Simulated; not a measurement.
# Scatterers in a linear Be chain, part 2 of 4

Which defect blocks the current most, and in which spin?

DFT RPBE, plane waves, PAW; relaxation of a chain's period (the session's first sound run).

So far. Step 2 (The relaxed wire): The cell's length comes to 2.169 Å with no moment. That is +21 % against the start, more than a small adjustment.

### 3. The wire at its relaxed period

This step: DFT RPBE, plane waves, PAW; channels and complex bands of a perfect chain.

At the relaxed period the Bloch states of the perfect chain are found at each energy: those that move forward count the open channels, and those that decay describe how a disturbance dies away inside the wire itself. An energy step of 0.035 eV is under the 0.039 eV that the program asks for its thermal average at 300 K.

input.yaml

```yaml
crystal:
  lattice:
    - [7.5, 0.0, 0.0]
    - [0.0, 7.5, 0.0]
    - [0.0, 0.0, 2.1694563629]
  atoms:
    - { symbol: Be, position: [0.5, 0.5, 0.0] }
kpoints:
  mp_grid: { grid: [1, 1, 37] }
scf:
  occupations: { method: fermi_dirac, width: 0.05 }
hamiltonian:
  xc: rpbe
output:
  transmission:
    e_range: [-2, 2]
    de: 0.035
    kmesh: [1, 1]
    reduced_basis: true
    leads: [[0, 0]]
```

Launch:

```
$ dft run input.yaml --threads 4 --pin off --max-ram 8192MiB --backend cpu --events-out ev --progress --plain --runs-dir out
```

Numbers of over 12 decimals in the logs are rounded to 6 here.

The program printed:

```text
[...]
Crystal: 1 atoms, lattice volume = 122.032 Å³
Basis set: ecut = 420 eV, 2407 PW (Γ)
Bands: 5, of which v1, the nominal top of the filled ones, is band 1 counted from 1 (0 counted from 0)
Symmetry: 16 space group operations
[...]
k-points: 19 of 37
[...]
SCF iter   1: F=—  HF=-91.497436 eV  |F-HF|=—  |Δ(HF+E_count)|=         —  Δρ=4.37e-3  dr2=4.30e-2  ethr=1.77e-3  ⟨swp⟩=5.0  Hψ=1028  notcnv=0
[...]
SCF iter   6: F=-91.482313 eV  HF=-91.482313 eV  |F-HF|=1.31e-10  |Δ(HF+E_count)|=   4.17e-8  Δρ=6.42e-7  dr2=6.63e-10  ethr=4.27e-9  ⟨swp⟩=1.1  Hψ=269  notcnv=0
SCF 1 converged in 6 iterations: F = -91.482313 eV  dr2 = 6.63e-10
[...]
transmission: 3 of 18 steps passed
transmission: 6 of 18 steps passed
[...]
transmission: 18 of 18 steps passed
Second SCF, for the conductance: iteration 1, dr2 6.013e-6 eV
Second SCF, for the conductance: iteration 2, dr2 5.863e-7 eV
Second SCF, for the conductance: iteration 3, dr2 8.724e-9 eV
transmission: 3 of 18 steps passed
transmission: 6 of 18 steps passed
[...]
transmission: 18 of 18 steps passed
SCF converged after 6 iterations
Free energy (F): -91.482313 eV
[...]
Internal energy: -91.481260 eV  (E = F + TS)
E sigma→0 (E₀):  -91.481787 eV
Entropy (-TS):   -0.001053 eV (-1.053 meV/atom)
Fermi energy:    -2.314283 eV
[...]
--- Band table (eV; the first three rows and the last of 19) ---
[...]
--- Transmission ---
  basis      : 497 plane waves across, 3 finite elements along
  points     : 1, standing for a mesh of 1 x 1
  filling    : by a second SCF (3 iterations) under fermi_dirac of width 0.025852 eV on a mesh of 1 x 1 x 49, whose Fermi level is -2.295542 eV
  energies   : 115 from -2.000000 to 1.990000 eV about the Fermi level, 0.035000 eV apart; the leads are filled to 0.000000 eV, and channels, transmission and decay are at -0.005000 eV
  crystal 0  : Be1, at the sites [0, 0], period 2.1695 Å: whole cells are its period
    offset         : up to 0.0000 Å between an atom of the period and one for which it stands
    filled         : 0.2 meV over the level at which it is neutral
    channels       : 0.000000e0 a spin
    conductance    : 7.0015e10 S/m² at 300 K; may be off by some 0.4 % by where its bands' edges are placed, 0.2 % from the distance to neutral
    slowest decay  : 0.1390 /Å at (0.0000, 0.0000)
```

Elapsed: 13 s, on 4 threads of Arm Neoverse V2, shared host; peak memory 0.37 GiB.

The column dr2 measures how far the density is from self-consistency, as an energy; F and HF (Harris–Foulkes) agree once it is small.

This step gave:

```yaml
channels_at_the_energy_nearest_the_fermi_level_one_spin: 0
conductance_of_the_lead_as_this_run_defines_it: 5.08e-4 G₀
slowest_decay_in_the_lead_at_the_energy_nearest_the_fermi_level: 0.139 Å⁻¹
band_gap: 0.4645 eV
```

The open channels of the lead, one spin by energy, zero at the Fermi level:

energy (eV), open channels of the lead, one spin and a bar:
```
   -2.000       1.00 ###############
   -1.790       1.00 ###############
   -1.615       1.00 ###############
   -1.405       1.00 ###############
   -1.195       1.00 ###############
   -0.985       1.00 ###############
   -0.810       1.00 ###############
   -0.600       1.00 ###############
   -0.390       1.00 ###############
   -0.215       1.00 ###############
   -0.005       0.00 
    0.205       0.00 
    0.415       2.00 ##############################
    0.590       2.00 ##############################
    0.800       2.00 ##############################
    1.010       2.00 ##############################
    1.185       2.00 ##############################
    1.395       2.00 ##############################
    1.605       2.00 ##############################
    1.815       2.00 ##############################
```

The slowest values at each energy, most degenerate partners merged, listed up to 1.5 1/Å. The Im kz of the slowest decaying states by energy, zero at the Fermi level:

| energy (eV) | decay 1 (Å⁻¹) | decay 2 (Å⁻¹) | decay 3 (Å⁻¹) | decay 4 (Å⁻¹) |
| --- | --- | --- | --- | --- |
| -2.0000 | 0.776 | 1.10 | 1.22 | 1.39 |
| -1.7550 | 0.732 | 1.07 | 1.20 | 1.37 |
| -1.5100 | 0.686 | 1.03 | 1.17 | 1.35 |
| -1.2650 | 0.636 | 1.000 | 1.14 | 1.32 |
| -0.9850 | 0.574 | 0.961 | 1.11 | 1.30 |
| -0.7400 | 0.514 | 0.925 | 1.08 | 1.27 |
| -0.4950 | 0.445 | 0.887 | 1.05 | 1.24 |
| -0.2500 | 0.363 | 0.848 | 1.02 | 1.22 |
| -0.0050 | 0.139 | 0.257 | 0.808 | 0.988 |
| 0.2400 | 0.199 | 0.764 | 0.955 | 1.16 |
| 0.4850 | 0.237 | 0.719 | 0.920 | 1.14 |
| 0.7650 | 0.269 | 0.663 | 0.880 | 1.10 |
| 1.0100 | 0.288 | 0.609 | 0.842 | 1.07 |
| 1.2550 | 0.303 | 0.550 | 0.803 | 1.04 |
| 1.5000 | 0.312 | 0.484 | 0.762 | 1.01 |
| 1.7450 | 0.318 | 0.408 | 0.719 | 0.979 |

By hand: the program gives 7.0015 × 10^10 S/m² over the cell's cross-section of 56.25 Å² = 5.625 × 10^-19 m², so one cell conducts 3.938 × 10^-8 S. Divided by G0 = 2e²/h = 7.748 × 10^-5 S this is 5.1e-4 G0, a resistance of 25391 kΩ.

At the computed energy nearest the Fermi level there are 0 channels a spin, and the thermal average gives 5.1e-4 G₀; the gap is 0.46 eV.

### 4. Relaxation of the scattering region, 18 atoms, spin collinear, defect CN placed at the side, bridge site

This step: DFT RPBE, plane waves, PAW; relaxation of a junction in a chain, ends held.

System of this step: linear Be chain, CN placed at the side, bridge site. The cell holds 18 atoms: 16 Be, 1 C and 1 N. Cell: a = 7.500 Å, b = 7.500 Å, c = 34.711 Å, α = 90.0°, β = 90.0°, γ = 90.0°. Regions: held atoms, 8 atoms (8 Be); free atoms, 10 atoms (8 Be, 1 C and 1 N). Vacuum lies along a and b. The structure's axis is c.

10 atoms at the defect are free to relax, while 8 stay where the perfect chain has them, so that the ends still repeat as a lead.

input.yaml

```yaml
crystal:
  lattice:
    - [7.5, 0.0, 0.0]
    - [0.0, 7.5, 0.0]
    - [0.0, 0.0, 34.7113018056]
  atoms:
    - { symbol: Be, position: [0.5, 0.5, 0.0] }
    - { symbol: Be, position: [0.5, 0.5, 0.0625] }
    - { symbol: Be, position: [0.5, 0.5, 0.125] }
    - { symbol: Be, position: [0.5, 0.5, 0.1875] }
    - { symbol: Be, position: [0.5, 0.5, 0.25] }
    - { symbol: Be, position: [0.5, 0.5, 0.3125] }
    - { symbol: Be, position: [0.5, 0.5, 0.375] }
    - { symbol: Be, position: [0.5, 0.5, 0.4375] }
    - { symbol: Be, position: [0.5, 0.5, 0.5] }
    - { symbol: Be, position: [0.5, 0.5, 0.5625] }
    - { symbol: Be, position: [0.5, 0.5, 0.625] }
    - { symbol: Be, position: [0.5, 0.5, 0.6875] }
    - { symbol: Be, position: [0.5, 0.5, 0.75] }
    - { symbol: Be, position: [0.5, 0.5, 0.8125] }
    - { symbol: Be, position: [0.5, 0.5, 0.875] }
    - { symbol: Be, position: [0.5, 0.5, 0.9375] }
    - { symbol: C, position: [0.5, 0.68792276, 0.525720729] }
    - { symbol: "N", position: [0.5, 0.84392276, 0.525720729], spin: 0.3 }
magnetization:
  spin_polarized: true
kpoints:
  mp_grid: { grid: [1, 1, 2] }
scf:
  occupations: { method: fermi_dirac, width: 0.05 }
hamiltonian:
  xc: rpbe
relax:
  constraints: [{ sites: [0, 1, 2, 3, 12, 13, 14, 15] }]
  f_tol: 0.03
  max_steps: 40
```

The program printed:

```text
[...]
Crystal: 18 atoms, lattice volume = 1952.511 Å³
Basis set: ecut = 420 eV, 38245 PW (Γ), exchange–correlation on 108×108×480 points (8 copies of the dense FFT grid, shifted against one another)
Bands: 39, of which v1, the nominal top of the filled ones, is band 21 counted from 1 (20 counted from 0)
Symmetry: 2 space group operations
[...]
k-points: 2
[...]
Starting moments: Σ|m| = 0.3 μB on 1 of 18 sites
[...]
SCF iter   1: F=—  HF=-2107.391298 eV  |F-HF|=—  |Δ(HF+E_count)|=         —  Δρ=1.44e-2 (↑1.43e-2 ↓1.44e-2)  dr2=4.01e1  dr2_m=3.29e-2  M=0.629 μB ∫|m|=0.662 μB  β_m=0.30  ethr=3.10e-3  ⟨swp⟩=14.2  Hψ=1405  notcnv=0  defer=7
[...]
SCF iter  30: F=-2101.297492 eV  HF=-2101.297492 eV  |F-HF|=5.37e-7  |Δ(HF+E_count)|=   3.19e-5  Δρ=2.46e-6 (↑2.46e-6 ↓2.42e-6)  dr2=1.04e-6  dr2_m=8.70e-8  M=1.011 μB ∫|m|=3.542 μB  ethr=3.30e-9  ⟨swp⟩=4.0  Hψ=378  notcnv=0
at 2 of the mixer's solves, the last at iteration 19, it left a direction of its history that read negative out of its fit and stepped the other way along it
SCF 1 converged in 30 iterations: F = -2101.297492 eV  dr2 = 1.04e-6
[...]
relax step   1: F+E_penalty+E_count = -2101.29749165 eV  Δ(F+E_penalty+E_count) = +0.000e0 eV  max|allowed force component| = 1.297e0 eV/Å  Δτ_max = 0.0000 Å  (30 SCF iters, dr2 threshold 2.25e-5 eV, accepted)
[...]
Starting moments: Σ|m| = 0.3 μB on 1 of 18 sites; this step starts from the density that it was given
[...]
SCF iter   1: F=—  HF=-2101.495016 eV  |F-HF|=—  |Δ(HF+E_count)|=         —  Δρ=3.84e-3 (↑3.81e-3 ↓3.84e-3)  dr2=5.71e-1  dr2_m=6.10e-3  M=1.011 μB ∫|m|=3.544 μB  β_m=0.30  ethr=1.34e-3  ⟨swp⟩=1.0  Hψ=763  notcnv=0  defer=5
[...]
spin=Collinear: Resta preconditioning applied to the charge; magnetization (m = ρ↑ − ρ↓) channel mixes plain (no charge-response kernel on spin).
SCF iter   2: F=—  HF=-2101.424282 eV  |F-HF|=—  |Δ(HF+E_count)|=   7.07e-2  Δρ=2.49e-3 (↑2.49e-3 ↓2.41e-3)  dr2=1.54e-1  dr2_m=3.44e-3  M=1.016 μB ∫|m|=3.542 μB  β_m=0.40  ethr=1.34e-3  ⟨swp⟩=2.0  Hψ=256  notcnv=0  defer=5
[...]
SCF iter  10: F=-2101.430821 eV  HF=-2101.430821 eV  |F-HF|=4.92e-7  |Δ(HF+E_count)|=   4.62e-6  Δρ=3.86e-6 (↑3.81e-6 ↓3.86e-6)  dr2=4.93e-7  dr2_m=1.99e-7  M=1.012 μB ∫|m|=3.524 μB  ethr=2.24e-9  ⟨swp⟩=1.0  Hψ=475  notcnv=0
SCF 2 converged in 10 iterations: F = -2101.430821 eV  dr2 = 4.93e-7
[...]
relax step   2: F+E_penalty+E_count = -2101.43082143 eV  Δ(F+E_penalty+E_count) = -1.333e-1 eV  max|allowed force component| = 1.013e0 eV/Å  Δτ_max = 0.1963 Å  (10 SCF iters, dr2 threshold 1.00e-4 eV, accepted)
[...]
SCF iter   8: F=-2101.521355 eV  HF=-2101.521354 eV  |F-HF|=6.02e-7  |Δ(HF+E_count)|=   2.85e-6  Δρ=3.45e-6 (↑3.08e-6 ↓3.45e-6)  dr2=2.09e-7  dr2_m=1.55e-7  M=1.005 μB ∫|m|=3.497 μB  ethr=5.90e-9  ⟨swp⟩=1.2  Hψ=406  notcnv=0
SCF 3 converged in 8 iterations: F = -2101.521355 eV  dr2 = 2.09e-7
relax step   3: F+E_penalty+E_count = -2101.52135453 eV  Δ(F+E_penalty+E_count) = -9.053e-2 eV  max|allowed force component| = 7.522e-1 eV/Å  Δτ_max = 0.2000 Å  (8 SCF iters, dr2 threshold 6.42e-5 eV, accepted)
[... from here on, the SCF cycles and remarks between the steps are left out ...]
relax step   4: F+E_penalty+E_count = -2101.56375097 eV  Δ(F+E_penalty+E_count) = -4.240e-2 eV  max|allowed force component| = 1.851e0 eV/Å  Δτ_max = 0.1924 Å  (9 SCF iters, dr2 threshold 1.00e-4 eV, accepted)
relax step   5: F+E_penalty+E_count = -2101.63761018 eV  Δ(F+E_penalty+E_count) = -7.386e-2 eV  max|allowed force component| = 2.352e0 eV/Å  Δτ_max = 0.1782 Å  (9 SCF iters, dr2 threshold 1.00e-4 eV, accepted)
relax step   6: F+E_penalty+E_count = -2101.76596095 eV  Δ(F+E_penalty+E_count) = -1.284e-1 eV  max|allowed force component| = 2.472e0 eV/Å  Δτ_max = 0.1943 Å  (10 SCF iters, dr2 threshold 1.00e-4 eV, accepted)
relax step   7: F+E_penalty+E_count = -2101.94354375 eV  Δ(F+E_penalty+E_count) = -1.776e-1 eV  max|allowed force component| = 2.099e0 eV/Å  Δτ_max = 0.1951 Å  (10 SCF iters, dr2 threshold 1.00e-4 eV, accepted)
relax step   8: F+E_penalty+E_count = -2102.18866945 eV  Δ(F+E_penalty+E_count) = -2.451e-1 eV  max|allowed force component| = 1.342e0 eV/Å  Δτ_max = 0.1949 Å  (10 SCF iters, dr2 threshold 1.00e-4 eV, accepted)
relax step   9: F+E_penalty+E_count = -2102.25146858 eV  Δ(F+E_penalty+E_count) = -6.280e-2 eV  max|allowed force component| = 8.712e-1 eV/Å  Δτ_max = 0.1955 Å  (10 SCF iters, dr2 threshold 1.00e-4 eV, accepted)
relax step  10: F+E_penalty+E_count = -2102.32056653 eV  Δ(F+E_penalty+E_count) = -6.910e-2 eV  max|allowed force component| = 2.875e-1 eV/Å  Δτ_max = 0.2000 Å  (10 SCF iters, dr2 threshold 1.00e-4 eV, accepted)
relax step  11: F+E_penalty+E_count = -2102.34364953 eV  Δ(F+E_penalty+E_count) = -2.308e-2 eV  max|allowed force component| = 8.864e-1 eV/Å  Δτ_max = 0.1957 Å  (12 SCF iters, dr2 threshold 9.00e-6 eV, accepted)
relax step  12: F+E_penalty+E_count = -2102.36198246 eV  Δ(F+E_penalty+E_count) = -1.833e-2 eV  max|allowed force component| = 4.940e-1 eV/Å  Δτ_max = 0.1923 Å  (9 SCF iters, dr2 threshold 8.56e-5 eV, accepted)
relax step  13: F+E_penalty+E_count = -2102.38270124 eV  Δ(F+E_penalty+E_count) = -2.072e-2 eV  max|allowed force component| = 1.571e-1 eV/Å  Δτ_max = 0.1945 Å  (8 SCF iters, dr2 threshold 7.58e-5 eV, accepted)
relax step  14: F+E_penalty+E_count = -2102.39418433 eV  Δ(F+E_penalty+E_count) = -1.148e-2 eV  max|allowed force component| = 1.206e-1 eV/Å  Δτ_max = 0.1944 Å  (11 SCF iters, dr2 threshold 2.50e-6 eV, accepted)
relax step  15: F+E_penalty+E_count = -2102.40205350 eV  Δ(F+E_penalty+E_count) = -7.869e-3 eV  max|allowed force component| = 9.454e-2 eV/Å  Δτ_max = 0.1944 Å  (14 SCF iters, dr2 threshold 1.47e-6 eV, accepted)
relax step  16: F+E_penalty+E_count = -2102.40614001 eV  Δ(F+E_penalty+E_count) = -4.087e-3 eV  max|allowed force component| = 8.149e-2 eV/Å  Δτ_max = 0.1587 Å  (11 SCF iters, dr2 threshold 5.27e-6 eV, accepted)
relax step  17: F+E_penalty+E_count = -2102.40732760 eV  Δ(F+E_penalty+E_count) = -1.188e-3 eV  max|allowed force component| = 5.282e-2 eV/Å  Δτ_max = 0.0396 Å  (9 SCF iters, dr2 threshold 4.08e-6 eV, accepted)
relax step  18: F+E_penalty+E_count = -2102.40950512 eV  Δ(F+E_penalty+E_count) = -2.178e-3 eV  max|allowed force component| = 3.792e-2 eV/Å  Δτ_max = 0.1390 Å  (13 SCF iters, dr2 threshold 1.17e-6 eV, accepted)
relax step  19: F+E_penalty+E_count = -2102.41006066 eV  Δ(F+E_penalty+E_count) = -5.555e-4 eV  max|allowed force component| = 5.311e-2 eV/Å  Δτ_max = 0.0630 Å  (13 SCF iters, accepted)
relax step  20: F+E_penalty+E_count = -2102.41074088 eV  Δ(F+E_penalty+E_count) = -6.802e-4 eV  max|allowed force component| = 6.053e-2 eV/Å  Δτ_max = 0.0802 Å  (10 SCF iters, dr2 threshold 1.45e-6 eV, accepted)
relax step  21: F+E_penalty+E_count = -2102.41147173 eV  Δ(F+E_penalty+E_count) = -7.309e-4 eV  max|allowed force component| = 3.744e-2 eV/Å  Δτ_max = 0.0946 Å  (10 SCF iters, dr2 threshold 3.66e-6 eV, accepted)
relax step  22: F+E_penalty+E_count = -2102.41170114 eV  Δ(F+E_penalty+E_count) = -2.294e-4 eV  max|allowed force component| = 4.809e-2 eV/Å  Δτ_max = 0.1108 Å  (15 SCF iters, accepted)
relax step  23: F+E_penalty+E_count = -2102.40742191 eV  Δ(F+E_penalty+E_count) = +4.279e-3 eV  max|allowed force component| = 3.301e-1 eV/Å  Δτ_max = 0.1327 Å  (15 SCF iters, rejected (line search))
relax step  24: F+E_penalty+E_count = -2102.41238757 eV  Δ(F+E_penalty+E_count) = -6.864e-4 eV  max|allowed force component| = 4.767e-2 eV/Å  Δτ_max = 0.0518 Å  (16 SCF iters, accepted)
relax step  25: F+E_penalty+E_count = -2102.41244040 eV  Δ(F+E_penalty+E_count) = -5.282e-5 eV  max|allowed force component| = 4.305e-2 eV/Å  Δτ_max = 0.0031 Å  (6 SCF iters, dr2 threshold 2.23e-6 eV, accepted)
relax step  26: F+E_penalty+E_count = -2102.41254631 eV  Δ(F+E_penalty+E_count) = -1.059e-4 eV  max|allowed force component| = 1.611e-2 eV/Å  Δτ_max = 0.0140 Å  (8 SCF iters, dr2 threshold 1.51e-6 eV, accepted)
[...]
SCF iter   6: F=-2102.412546 eV  HF=-2102.412546 eV  |F-HF|=1.32e-9  |Δ(HF+E_count)|=   1.00e-8  Δρ=1.48e-7 (↑1.36e-7 ↓1.48e-7)  dr2=2.86e-9  dr2_m=2.82e-10  M=0.984 μB ∫|m|=3.426 μB  ethr=2.63e-12  ⟨swp⟩=1.0  Hψ=494  notcnv=0
SCF 27 converged in 6 iterations: F = -2102.412546 eV  dr2 = 2.86e-9
relax step  27: F+E_penalty+E_count = -2102.41254645 eV  Δ(F+E_penalty+E_count) = -1.343e-7 eV  max|allowed force component| = 1.610e-2 eV/Å  Δτ_max = 0.0000 Å  (6 SCF iters, accepted)
SCF converged after 6 iterations
Magnetization: 0.9841 μB (20.9921 up, 20.0079 down)
Absolute magnetization: 3.4421 μB (∫|ρ↑−ρ↓|, with the PAW one-centre terms)
[...]
Per-site moments (μB) at R_I (Å): [(-3.096111206487356e-5, 0.894901), (1.951657135034737e-6, 0.894901), (6.54299451352294e-5, 0.894901), (0.000188082, 0.894901), (-2.656521778476094e-5, 0.895893), (1.5343286290847273e-5, 0.896112), (-0.00150368, 0.891150), (0.000516995, 0.866988), (0.034100, 0.694168), (0.034714, 0.681009), (0.00838629, 0.866834), (0.00296869, 0.890440), (0.00256907, 0.894901), (0.00046869, 0.894901), (-9.641303346960115e-5, 0.894901), (-7.973344508465535e-5, 0.894901), (0.046133, 0.503702), (0.082018, 0.503702)]
Free energy (F): -2102.412546 eV
[...]
Internal energy: -2102.402085 eV  (E = F + TS)
E sigma→0 (E₀):  -2102.407316 eV
Entropy (-TS):   -0.010461 eV (-0.581 meV/atom)
Fermi energy:    -2.454859 eV
[...]
--- Forces (eV/Å), atoms counted from 1 ---
  atom   1  Be     0.00000000     0.00094581     0.00049619
  atom   2  Be     0.00000000     0.00056091    -0.00111995
  atom   3  Be     0.00000000    -0.00379980    -0.00325175
  atom   4  Be     0.00000000    -0.00106587     0.00765096
  atom   5  Be     0.00000000     0.00005870     0.00051966
  atom   6  Be     0.00000000     0.00056023     0.00066779
  atom   7  Be     0.00000000    -0.00077087    -0.00171217
  atom   8  Be     0.00000000     0.00219397     0.00278217
  atom   9  Be     0.00000000     0.00456852     0.00156470
  atom  10  Be     0.00000000    -0.00756307     0.00619431
  atom  11  Be     0.00000000     0.00038421    -0.00192015
  atom  12  Be     0.00000000    -0.00033894     0.00122354
  atom  13  Be     0.00000000     0.05685811    -0.01830187
  atom  14  Be     0.00000000    -0.06345417     0.00561490
  atom  15  Be     0.00000000     0.01544420     0.00396660
  atom  16  Be     0.00000000    -0.00414432     0.00212450
  atom  17  C      0.00000000    -0.00265865     0.00962149
  atom  18  N      0.00000000     0.00222036    -0.01610212
  max |Σ_I F_I| component: 1.88e-5 eV/Å
--- Relaxed structure (27 steps of the walk, 26 accepted, 0 SCFs on fresh bases) ---
  F+E_penalty+E_count = -2102.41254645 eV   max|allowed force component| = 1.610e-2 eV/Å
  atoms:
    - { symbol: Be, position: [0.5, 0.5, 0.0] }
    - { symbol: Be, position: [0.5, 0.5, 0.062500] }
    - { symbol: Be, position: [0.5, 0.5, 0.125000] }
    - { symbol: Be, position: [0.5, 0.5, 0.187500] }
    - { symbol: Be, position: [0.5, 0.503459, 0.250065] }
    - { symbol: Be, position: [0.5, 0.516606, 0.312604] }
    - { symbol: Be, position: [0.5, 0.549286, 0.374789] }
    - { symbol: Be, position: [0.5, 0.615091, 0.435382] }
    - { symbol: Be, position: [0.5, 0.728227, 0.490778] }
    - { symbol: Be, position: [0.5, 0.791266, 0.579010] }
    - { symbol: Be, position: [0.5, 0.635918, 0.629392] }
    - { symbol: Be, position: [0.5, 0.540679, 0.688078] }
    - { symbol: Be, position: [0.5, 0.5, 0.750000] }
    - { symbol: Be, position: [0.5, 0.5, 0.812500] }
    - { symbol: Be, position: [0.5, 0.5, 0.875] }
    - { symbol: Be, position: [0.5, 0.5, 0.9375] }
    - { symbol: C, position: [0.5, 0.876957, 0.527078] }
    - { symbol: N, position: [0.5, 0.979594, 0.554386] }
```

The job ended after 4.1 min (4 threads; peak memory 2.4 GiB).

(Part 2 of 4 ends here.)

[Logs are printed without paths, hosts, clocks, repeated set-up lines and the standing remarks that a program may print on its own settings, such as how far it seeks lower states.]

[Hosts, paths, dates, database ids (printed as entryN), source tags and the programs' standing remarks are cut or masked in the printed files.]
